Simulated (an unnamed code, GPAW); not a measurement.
# cyclohexane-1,4-dithiol between two Pt chains: relaxation, then transmission at several levels

How well does cyclohexane-1,4-dithiol between two Pt chains conduct once its atoms have relaxed, and how much do cheaper levels lose?

Method: unnamed-code plane waves; relaxation of the junction with the lead ends held, in the first sound run; inputs show where later runs differ, in GPAW 26.7.0 and the unnamed code.

## (1) The starting structure

The cell holds 34 atoms: 16 Pt, 2 S, 10 H and 6 C. Its edges and angles: a = 12.711 Å, b = 13.438 Å, c = 44.092 Å, α = 90.0°, β = 90.0°, γ = 90.0°. Regions: left lead, 8 atoms (8 Pt); channel, 18 atoms (2 S, 10 H and 6 C); right lead, 8 atoms (8 Pt). Vacuum lies along a and b. The structure is stacked along c, and the current runs across the ab planes.

## (2) Relaxation

Transmission follows bond lengths closely, so the atoms between the held lead ends are relaxed first, from a slightly shaken start that lets symmetry break.

input.yaml reads:

```yaml
crystal:
  lattice:
    - [12.7108962679, 0.0, 0.0]
    - [0.0, 13.4379377269, 0.0]
    - [0.0, 0.0, 44.0921795573]
  atoms:
    - { symbol: Pt, position: [0.5, 0.5, 0.0272157106] }
    - { symbol: Pt, position: [0.5, 0.5, 0.0816471319] }
    - { symbol: Pt, position: [0.5, 0.5, 0.1360785532] }
    - { symbol: Pt, position: [0.5, 0.5, 0.1905099744] }
    - { symbol: Pt, position: [0.5, 0.5, 0.2449413957] }
    - { symbol: Pt, position: [0.5, 0.5, 0.299372817] }
    - { symbol: Pt, position: [0.4999057706, 0.4971921211, 0.355555585] }
    - { symbol: Pt, position: [0.5011371298, 0.5014367085, 0.4080941877] }
    - { symbol: S, position: [0.50098975, 0.333500157, 0.4239342414] }
    - { symbol: H, position: [0.2988773783, 0.321720248, 0.4580032522] }
    - { symbol: H, position: [0.3536081778, 0.4388102269, 0.4621506975] }
    - { symbol: C, position: [0.4674157979, 0.3220388853, 0.4638036598] }
    - { symbol: H, position: [0.4731383945, 0.2398706352, 0.4700330546] }
    - { symbol: C, position: [0.3597098313, 0.3614693892, 0.4710125947] }
    - { symbol: H, position: [0.5597383734, 0.4551592832, 0.4769783189] }
    - { symbol: H, position: [0.632054861, 0.3401409618, 0.4794964917] }
    - { symbol: C, position: [0.5556950872, 0.3735830053, 0.4833881577] }
    - { symbol: C, position: [0.3328003655, 0.3570117172, 0.5037683616] }
    - { symbol: H, position: [0.2531342199, 0.3912296399, 0.5080506147] }
    - { symbol: H, position: [0.322537706, 0.2787636608, 0.5110676883] }
    - { symbol: C, position: [0.5259913371, 0.371990054, 0.5163130896] }
    - { symbol: H, position: [0.4170106232, 0.4930085314, 0.5179891898] }
    - { symbol: C, position: [0.4149877985, 0.4154857558, 0.5229635139] }
    - { symbol: H, position: [0.5338519788, 0.2904721852, 0.5239392567] }
    - { symbol: H, position: [0.5871386066, 0.4096217522, 0.529769501] }
    - { symbol: S, position: [0.3895511649, 0.39606665, 0.5631127934] }
    - { symbol: Pt, position: [0.5019185293, 0.4991581012, 0.5922991176] }
    - { symbol: Pt, position: [0.5003292232, 0.4962094157, 0.6444264177] }
    - { symbol: Pt, position: [0.5, 0.5, 0.700627183] }
    - { symbol: Pt, position: [0.5, 0.5, 0.7550586043] }
    - { symbol: Pt, position: [0.5, 0.5, 0.8094900256] }
    - { symbol: Pt, position: [0.5, 0.5, 0.8639214468] }
    - { symbol: Pt, position: [0.5, 0.5, 0.9183528681] }
    - { symbol: Pt, position: [0.5, 0.5, 0.9727842894] }
kpoints:
  mp_grid: { grid: [1, 1, 2] }
hamiltonian:
  xc: pbe
scf:
  occupations: { method: fermi_dirac, width: 0.1 }
relax:
  f_tol: 0.03
  max_steps: 80
  constraints: [{ sites: [0, 1, 2, 3, 4, 5, 28, 29, 30, 31, 32, 33] }]
```

Run with:

```console
$ dft run input.yaml --threads 4 --pin off --max-ram 8192MiB --backend cpu --events-out ev --progress --plain --runs-dir out
```

Numbers of over 12 decimals in the logs are rounded to 6 here.

The log of the run:

```text
Engine: dft, aarch64-unknown-linux-gnu
Pseudopotentials: kind: paw
Pseudopotential: Pt, paw, valence charge 18, recommended cutoff 420 eV (normal), Pt.paw
Pseudopotential: S, paw, valence charge 6, recommended cutoff 420 eV (normal), S.paw
Pseudopotential: H, paw, valence charge 1, recommended cutoff 420 eV (normal), H.paw
Pseudopotential: C, paw, valence charge 4, recommended cutoff 420 eV (normal), C.paw
Functional definition: PBE
  parameter kappa = 0.804
  parameter beta = 0.066725
  exchange = pbe_x(kappa = kappa, mu = beta*pi^2/3)
  correlation = pbe_c(beta = beta)
Crystal: 34 atoms, lattice volume = 7531.307 Å³
Basis set: ecut = 420 eV, 147165 PW (Γ), exchange–correlation on 180×180×600 points (8 copies of the dense FFT grid, shifted against one another)
Bands: 201, of which v1, the nominal top of the filled ones, is band 167 counted from 1 (166 counted from 0)
Symmetry: 1 space group operations
Space group: P1 (ITA 1), of the structure as read, at distance tolerance 2.0e-4 Å
k-points: 2
Non-local potential: Pt, projectors of the file, l = 0: 3, l = 1: 2, l = 2: 2, l = 3: 1
Non-local potential: S, projectors of the file, l = 0: 2, l = 1: 2, l = 2: 2
Non-local potential: H, projectors of the file, l = 0: 2, l = 1: 1
Non-local potential: C, projectors of the file, l = 0: 2, l = 1: 2, l = 2: 1
PAW form: soft (Blöchl's): semilocal exchange-correlation on the pseudo side does not see the compensation charge
PAW one-centre angular grid: Pt, 590 points (default); XC on 64 Gauss nodes
PAW one-centre angular grid: S, 110 points (default); XC on 64 Gauss nodes
PAW one-centre angular grid: H, 110 points (default); XC on 64 Gauss nodes
PAW one-centre angular grid: C, 110 points (default); XC on 64 Gauss nodes
Initial density: superposition of atomic densities (neutral atoms: chi_scale 0, normalization atom), corrected by the library's trained network
Initial wavefunctions: pseudopotential atomic-orbital guess
Functional: x = pbe(κ = 0.804, μ = 0.219515), c = pbe(β = 0.066725)
SCF iter   1: F=—  HF=-203798.377682 eV  |F-HF|=—  |Δ(HF+E_count)|=         —  Δρ=1.18e-2  dr2=1.02e2  ethr=1.77e-3  ⟨swp⟩=17.0  Hψ=3323  notcnv=0  defer=32
preconditioner: auto → LDOS  [metal: Δε(μ)=0.039 eV  Ē_g=5.860 eV  σ=0.100 eV  W_gap=0.10  n_scr=558 (ndim 8)  ℏωp=6.1 eV  f_vac=0.858  D(μ)=35.52/eV (n_scr^D=92)  β→1.0]
SCF iter   2: F=—  HF=-203796.699314 eV  |F-HF|=—  |Δ(HF+E_count)|=    1.68e0  Δρ=5.39e-3  dr2=3.76e0  ethr=1.77e-3  ⟨swp⟩=4.0  Hψ=987  notcnv=0  defer=23
SCF iter   3: F=—  HF=-203796.722524 eV  |F-HF|=—  |Δ(HF+E_count)|=   2.32e-2  Δρ=1.59e-3  dr2=2.54e-1  ethr=1.12e-3  ⟨swp⟩=3.0  Hψ=854  notcnv=0  defer=23
SCF iter   4: F=—  HF=-203796.716685 eV  |F-HF|=—  |Δ(HF+E_count)|=   5.84e-3  Δρ=5.61e-4  dr2=6.02e-2  ethr=7.60e-5  ⟨swp⟩=2.0  Hψ=850  notcnv=0  defer=23
SCF iter   5: F=—  HF=-203796.718050 eV  |F-HF|=—  |Δ(HF+E_count)|=   1.37e-3  Δρ=2.84e-4  dr2=1.22e-2  ethr=1.80e-5  ⟨swp⟩=2.0  Hψ=854  notcnv=0  defer=23
SCF iter   6: F=—  HF=-203796.717783 eV  |F-HF|=—  |Δ(HF+E_count)|=   2.66e-4  Δρ=1.65e-4  dr2=4.87e-3  ethr=3.64e-6  ⟨swp⟩=2.0  Hψ=974  notcnv=0  defer=23
SCF iter   7: F=—  HF=-203796.718067 eV  |F-HF|=—  |Δ(HF+E_count)|=   2.84e-4  Δρ=8.83e-5  dr2=1.41e-3  ethr=1.46e-6  ⟨swp⟩=2.5  Hψ=919  notcnv=0  defer=23
SCF iter   8: F=—  HF=-203796.718238 eV  |F-HF|=—  |Δ(HF+E_count)|=   1.71e-4  Δρ=3.80e-5  dr2=2.37e-4  ethr=4.23e-7  ⟨swp⟩=2.0  Hψ=936  notcnv=0  defer=23
SCF iter   9: F=—  HF=-203796.718346 eV  |F-HF|=—  |Δ(HF+E_count)|=   1.08e-4  Δρ=1.50e-5  dr2=3.88e-5  ethr=7.11e-8  ⟨swp⟩=3.0  Hψ=922  notcnv=0  defer=23
SCF iter  10: F=-203796.718383 eV  HF=-203796.718375 eV  |F-HF|=8.23e-6  |Δ(HF+E_count)|=   2.86e-5  Δρ=7.19e-6  dr2=8.05e-6  ethr=6.74e-9  ⟨swp⟩=4.0  Hψ=1698  notcnv=0
SCF 1 converged in 10 iterations: F = -203796.718383 eV  dr2 = 8.05e-6
  greatest PAW one-centre occupation: 1.000 electrons in one spin orbital (limit 2), on the Pt atom at site 27 (counted from 0), in its partial waves of l = 0
relax step   1: F+E_penalty+E_count = -203796.71838285 eV  Δ(F+E_penalty+E_count) = +0.000e0 eV  max|allowed force component| = 2.800e0 eV/Å  Δτ_max = 0.0000 Å  (10 SCF iters, dr2 threshold 2.25e-5 eV, accepted)
Initial density: handed on by an earlier stage of this run
Initial wavefunctions: those handed on with the density
iter 1 solved again at ethr=1.33e-3 eV; its pass at ethr=3.10e-3 eV (dr2=4.45e0 eV) is discarded
SCF iter   1: F=—  HF=-203798.039430 eV  |F-HF|=—  |Δ(HF+E_count)|=         —  Δρ=5.83e-3  dr2=3.59e0  ethr=1.33e-3  ⟨swp⟩=1.0  Hψ=2864  notcnv=0  defer=25
preconditioner: auto → LDOS  [metal: Δε(μ)=0.032 eV  Ē_g=5.762 eV  σ=0.100 eV  W_gap=0.08  n_scr=558 (ndim 8)  ℏωp=6.1 eV  f_vac=0.859  D(μ)=31.30/eV (n_scr^D=80)  β→1.0]
SCF iter   2: F=—  HF=-203797.927270 eV  |F-HF|=—  |Δ(HF+E_count)|=   1.12e-1  Δρ=2.68e-3  dr2=8.30e-1  ethr=1.08e-3  ⟨swp⟩=2.0  Hψ=1111  notcnv=0  defer=25
SCF iter   3: F=—  HF=-203797.816394 eV  |F-HF|=—  |Δ(HF+E_count)|=   1.11e-1  Δρ=1.16e-3  dr2=2.14e-1  ethr=2.49e-4  ⟨swp⟩=2.0  Hψ=1079  notcnv=0  defer=25
SCF iter   4: F=—  HF=-203797.773534 eV  |F-HF|=—  |Δ(HF+E_count)|=   4.29e-2  Δρ=2.92e-4  dr2=1.04e-2  ethr=6.40e-5  ⟨swp⟩=2.0  Hψ=1008  notcnv=0  defer=25
SCF iter   5: F=—  HF=-203797.773908 eV  |F-HF|=—  |Δ(HF+E_count)|=   3.74e-4  Δρ=1.07e-4  dr2=2.01e-3  ethr=3.12e-6  ⟨swp⟩=2.0  Hψ=961  notcnv=0  defer=25
SCF iter   6: F=—  HF=-203797.774545 eV  |F-HF|=—  |Δ(HF+E_count)|=   6.37e-4  Δρ=5.66e-5  dr2=5.09e-4  ethr=6.01e-7  ⟨swp⟩=3.0  Hψ=948  notcnv=0  defer=25
SCF iter   7: F=—  HF=-203797.774746 eV  |F-HF|=—  |Δ(HF+E_count)|=   2.01e-4  Δρ=2.44e-5  dr2=1.08e-4  ethr=1.52e-7  ⟨swp⟩=2.0  Hψ=921  notcnv=0  defer=25
SCF iter   8: F=-203797.774839 eV  HF=-203797.774792 eV  |F-HF|=4.70e-5  |Δ(HF+E_count)|=   4.53e-5  Δρ=1.15e-5  dr2=2.32e-5  ethr=2.99e-8  ⟨swp⟩=3.0  Hψ=2039  notcnv=0
SCF 2 converged in 8 iterations: F = -203797.774839 eV  dr2 = 2.32e-5
  greatest PAW one-centre occupation: 1.000 electrons in one spin orbital (limit 2), on the Pt atom at site 5 (counted from 0), in its partial waves of l = 0
relax step   2: F+E_penalty+E_count = -203797.77483865 eV  Δ(F+E_penalty+E_count) = -1.056e0 eV  max|allowed force component| = 9.429e-1 eV/Å  Δτ_max = 0.1909 Å  (8 SCF iters, dr2 threshold 1.00e-4 eV, accepted)
iter 1 solved again at ethr=5.23e-4 eV; its pass at ethr=3.10e-3 eV (dr2=1.75e0 eV) is discarded
SCF iter   1: F=—  HF=-203798.196285 eV  |F-HF|=—  |Δ(HF+E_count)|=         —  Δρ=5.33e-3  dr2=1.83e0  ethr=5.23e-4  ⟨swp⟩=2.0  Hψ=3170  notcnv=0  defer=25
[...]
relax step  39: F+E_penalty+E_count = -203799.17328901 eV  Δ(F+E_penalty+E_count) = -8.719e-4 eV  max|allowed force component| = 3.881e-2 eV/Å  Δτ_max = 0.1134 Å  (9 SCF iters, dr2 threshold 1.31e-6 eV, accepted)
relax step  40: F+E_penalty+E_count = -203799.17377758 eV  Δ(F+E_penalty+E_count) = -4.886e-4 eV  max|allowed force component| = 4.594e-2 eV/Å  Δτ_max = 0.1035 Å  (11 SCF iters, accepted)
relax step  41: F+E_penalty+E_count = -203799.17414232 eV  Δ(F+E_penalty+E_count) = -3.647e-4 eV  max|allowed force component| = 3.451e-2 eV/Å  Δτ_max = 0.0211 Å  (7 SCF iters, dr2 threshold 1.19e-6 eV, accepted)
SCF iter   1: F=—  HF=-203799.220669 eV  |F-HF|=—  |Δ(HF+E_count)|=         —  Δρ=2.27e-3  dr2=2.21e-1  ethr=7.00e-4  ⟨swp⟩=3.5  Hψ=1780  notcnv=0  defer=22
preconditioner: auto → LDOS  [metal: Δε(μ)=0.034 eV  Ē_g=5.761 eV  σ=0.100 eV  W_gap=0.08  n_scr=558 (ndim 8)  ℏωp=6.1 eV  f_vac=0.859  D(μ)=32.30/eV (n_scr^D=84)  β→1.0]
SCF iter   2: F=—  HF=-203799.195591 eV  |F-HF|=—  |Δ(HF+E_count)|=   2.51e-2  Δρ=7.90e-4  dr2=7.27e-2  ethr=6.62e-5  ⟨swp⟩=3.0  Hψ=1159  notcnv=0  defer=22
SCF iter   3: F=—  HF=-203799.175944 eV  |F-HF|=—  |Δ(HF+E_count)|=   1.96e-2  Δρ=2.52e-4  dr2=9.61e-3  ethr=2.18e-5  ⟨swp⟩=3.0  Hψ=1056  notcnv=0  defer=22
SCF iter   4: F=—  HF=-203799.174401 eV  |F-HF|=—  |Δ(HF+E_count)|=   1.54e-3  Δρ=6.75e-5  dr2=4.93e-4  ethr=2.88e-6  ⟨swp⟩=2.0  Hψ=973  notcnv=0  defer=22
SCF iter   5: F=—  HF=-203799.174561 eV  |F-HF|=—  |Δ(HF+E_count)|=   1.59e-4  Δρ=3.14e-5  dr2=1.45e-4  ethr=1.48e-7  ⟨swp⟩=2.0  Hψ=954  notcnv=0  defer=22
SCF iter   6: F=—  HF=-203799.174690 eV  |F-HF|=—  |Δ(HF+E_count)|=   1.29e-4  Δρ=1.92e-5  dr2=5.80e-5  ethr=4.35e-8  ⟨swp⟩=2.0  Hψ=967  notcnv=0  defer=22
SCF iter   7: F=—  HF=-203799.174634 eV  |F-HF|=—  |Δ(HF+E_count)|=   5.54e-5  Δρ=8.77e-6  dr2=1.13e-5  ethr=1.74e-8  ⟨swp⟩=2.0  Hψ=933  notcnv=0  defer=22
SCF iter   8: F=—  HF=-203799.174650 eV  |F-HF|=—  |Δ(HF+E_count)|=   1.56e-5  Δρ=4.01e-6  dr2=2.45e-6  ethr=3.39e-9  ⟨swp⟩=2.0  Hψ=948  notcnv=0  defer=22
SCF iter   9: F=—  HF=-203799.174655 eV  |F-HF|=—  |Δ(HF+E_count)|=   5.62e-6  Δρ=1.95e-6  dr2=6.47e-7  ethr=7.33e-10  ⟨swp⟩=3.0  Hψ=917  notcnv=0  defer=22
SCF iter  10: F=—  HF=-203799.174657 eV  |F-HF|=—  |Δ(HF+E_count)|=   2.13e-6  Δρ=9.35e-7  dr2=1.43e-7  ethr=1.94e-10  ⟨swp⟩=2.0  Hψ=946  notcnv=0  defer=22
SCF iter  11: F=-203799.174658 eV  HF=-203799.174658 eV  |F-HF|=3.66e-7  |Δ(HF+E_count)|=   3.61e-7  Δρ=4.69e-7  dr2=3.73e-8  ethr=2.99e-11  ⟨swp⟩=4.0  Hψ=1603  notcnv=0
SCF 42 converged in 11 iterations: F = -203799.174658 eV  dr2 = 3.73e-8
relax step  42: F+E_penalty+E_count = -203799.17465822 eV  Δ(F+E_penalty+E_count) = -5.159e-4 eV  max|allowed force component| = 2.026e-2 eV/Å  Δτ_max = 0.0829 Å  (11 SCF iters, accepted)
SCF converged after 11 iterations
Free energy (F): -203799.174658 eV
Harris-Foulkes:  -203799.174658 eV  (|F-HF|=3.66e-7)
Internal energy: -203798.096138 eV  (E = F + TS)
E sigma→0 (E₀):  -203798.635398 eV
Entropy (-TS):   -1.078520 eV (-31.721 meV/atom)
Fermi energy:    -4.715142 eV
--- Per-component energies (eV) ---
  E_band       = -10267.034322
  E_kinetic    = 11073.701222
  E_local      = -128291.830464  (includes V_loc(G=0)·N_el)
  E_nonlocal   = 3464.396443
  E_hartree    = 56813.524577
  E_xc         = -4713.744096
  E_vxc        = -5424.064360  (∫ρ·V_xc dr)
  E_paw        = -153085.675044  (= ΣΔE_a)
  E_vpaw       = -4716.272128  (= ΣTr[D̂ρ^β])
  E_aug_tail   = -0.010687  (compensation charges beyond the density's cutoff)
  E_ewald      = 10941.541910
  E_smearing   = -1.078520  (= −TS)
  E_closure    = -0.000000  (closes the sum)
  Σ components = -203799.174658   (vs F -203799.174658, Δ=0.00e0)
--- Forces (eV/Å), atoms counted from 1 ---
  atom   1  Pt    -0.02283114     0.00381635    -0.01367673
  atom   2  Pt    -0.04506986     0.00147535    -0.01696751
  atom   3  Pt    -0.00808998     0.00714332     0.02201037
  atom   4  Pt     0.05854439    -0.05210348     0.07813378
  atom   5  Pt     0.15570772    -0.09161327    -0.07942992
  atom   6  Pt    -0.18809961     0.12046822    -0.40621787
  atom   7  Pt     0.00851798    -0.01170191     0.01146020
  atom   8  Pt     0.00380562     0.00350499     0.00566617
  atom   9  S     -0.01867750    -0.00266341     0.00006759
  atom  10  H      0.01148167    -0.00524672     0.00508102
  atom  11  H     -0.00890340    -0.01354168    -0.00648372
  atom  12  C      0.00775793    -0.00728496    -0.02025625
  atom  13  H      0.00857777     0.01135948     0.00698128
  atom  14  C     -0.00318050     0.01851933     0.00264886
  atom  15  H     -0.00849983    -0.01067678    -0.00562709
  atom  16  H     -0.00525157     0.01305006     0.00524006
  atom  17  C      0.00984555    -0.00477120     0.00869489
  atom  18  C     -0.01071530    -0.00003698    -0.00373505
  atom  19  H      0.00824140    -0.01527151    -0.00676360
  atom  20  H      0.01076054     0.01376267     0.00611629
  atom  21  C      0.00871499    -0.01338373    -0.00672707
  atom  22  H     -0.00820601    -0.01228583    -0.00382800
  atom  23  C      0.00345394     0.00649933     0.00183987
  atom  24  H      0.00748734     0.01034613     0.00526818
  atom  25  H     -0.01033071     0.00543738    -0.00440532
  atom  26  S      0.00492922     0.00870931     0.00261285
  atom  27  Pt    -0.00410597    -0.00090884     0.00949976
  atom  28  Pt     0.00129791     0.00045576     0.00430046
  atom  29  Pt     0.02112537     0.20344088     0.37817010
  atom  30  Pt    -0.02858246    -0.17941767     0.09602973
  atom  31  Pt     0.00239767    -0.07922470    -0.08215720
  atom  32  Pt     0.00171195     0.01069221    -0.02309637
  atom  33  Pt     0.02567105     0.03903798     0.01503959
  atom  34  Pt     0.01044820     0.02234808     0.01452610
  max |Σ_I F_I| component: 6.58e-5 eV/Å
--- Relaxed structure (42 steps of the walk, 42 accepted, 0 SCFs on fresh bases) ---
  F+E_penalty+E_count = -203799.17465822 eV   max|allowed force component| = 2.026e-2 eV/Å
  atoms:
    - { symbol: Pt, position: [0.5, 0.5, 0.0272157106] }
    - { symbol: Pt, position: [0.5, 0.5, 0.081647] }
    - { symbol: Pt, position: [0.5, 0.5, 0.136079] }
    - { symbol: Pt, position: [0.5, 0.5, 0.190510] }
    - { symbol: Pt, position: [0.5, 0.5, 0.2449413957] }
    - { symbol: Pt, position: [0.5, 0.5, 0.299373] }
    - { symbol: Pt, position: [0.587600, 0.438588, 0.343191] }
    - { symbol: Pt, position: [0.565076, 0.508820, 0.392902] }
    - { symbol: S, position: [0.640911, 0.486909, 0.435962] }
    - { symbol: H, position: [0.435866, 0.548025, 0.465878] }
    - { symbol: H, position: [0.545781, 0.577178, 0.488772] }
    - { symbol: C, position: [0.557060, 0.433925, 0.466748] }
    - { symbol: H, position: [0.504824, 0.378517, 0.456244] }
    - { symbol: C, position: [0.492558, 0.516288, 0.482031] }
    - { symbol: H, position: [0.691463, 0.438744, 0.496696] }
    - { symbol: H, position: [0.673548, 0.322164, 0.478925] }
    - { symbol: C, position: [0.631311, 0.384268, 0.489650] }
    - { symbol: C, position: [0.433373, 0.477805, 0.510285] }
    - { symbol: H, position: [0.390677, 0.539662, 0.520985] }
    - { symbol: H, position: [0.373832, 0.422740, 0.503234] }
    - { symbol: C, position: [0.572188, 0.346150, 0.517899] }
    - { symbol: H, position: [0.560884, 0.485201, 0.543233] }
    - { symbol: C, position: [0.508608, 0.429061, 0.533185] }
    - { symbol: H, position: [0.518132, 0.285763, 0.511265] }
    - { symbol: H, position: [0.628797, 0.313830, 0.533961] }
    - { symbol: S, position: [0.426466, 0.374955, 0.564136] }
    - { symbol: Pt, position: [0.443357, 0.444361, 0.607778] }
    - { symbol: Pt, position: [0.493776, 0.392295, 0.657779] }
    - { symbol: Pt, position: [0.5, 0.5, 0.700627183] }
    - { symbol: Pt, position: [0.5, 0.5, 0.755059] }
    - { symbol: Pt, position: [0.5, 0.5, 0.8094900256] }
    - { symbol: Pt, position: [0.5, 0.5, 0.8639214468] }
    - { symbol: Pt, position: [0.5, 0.5, 0.9183528681] }
    - { symbol: Pt, position: [0.5, 0.5, 0.9727842894] }
```

Run time: 44 min. Hardware: 4 threads of Arm Neoverse V2, shared host; peak memory 7.1 GiB.

The steps of the relaxation (22 of 42):

```tsv
step	energy less that of the first step (eV)	largest force component (eV/Å)
1	0.0000	2.8003
3	-1.2396	0.3749
5	-1.5059	0.3510
7	-1.7684	0.3097
9	-2.0030	0.1917
11	-2.1302	0.1648
13	-2.1799	0.1656
15	-2.2236	0.2968
17	-2.2919	0.2513
19	-2.3403	0.1782
21	-2.3805	0.2000
22	-2.3969	0.1753
24	-2.4205	0.1142
26	-2.4325	0.1199
28	-2.4419	0.0781
30	-2.4452	0.0283
32	-2.4486	0.0256
34	-2.4498	0.0224
36	-2.4516	0.0806
38	-2.4540	0.0517
40	-2.4554	0.0459
42	-2.4563	0.0203
```

The atoms that moved most (Å):

```tsv
atom	dx	dy	dz	length
H10	1.741	3.041	0.347	3.521
H11	2.443	1.859	1.174	3.287
S9	1.779	2.061	0.530	2.774
C14	1.689	2.080	0.486	2.723
H19	1.748	1.995	0.570	2.713
H22	1.829	-0.105	1.113	2.143
C18	1.278	1.623	0.287	2.086
H20	0.652	1.935	-0.345	2.071
```

This step gave:

```yaml
free_energy: -203799.1747 eV
smearing_term_ts: 1.079 eV
symmetry_operations: 1
```

The relaxation lowered the energy of the cell by 2.46 eV.

(Continued in part 2 of 4.)

[Logs are printed without paths, hosts, clocks, repeated set-up lines and the standing remarks that a program may print on its own settings, such as how far it seeks lower states.]

[Hosts, paths, dates, database ids (printed as entryN), source tags and the programs' standing remarks are cut or masked in the printed files.]
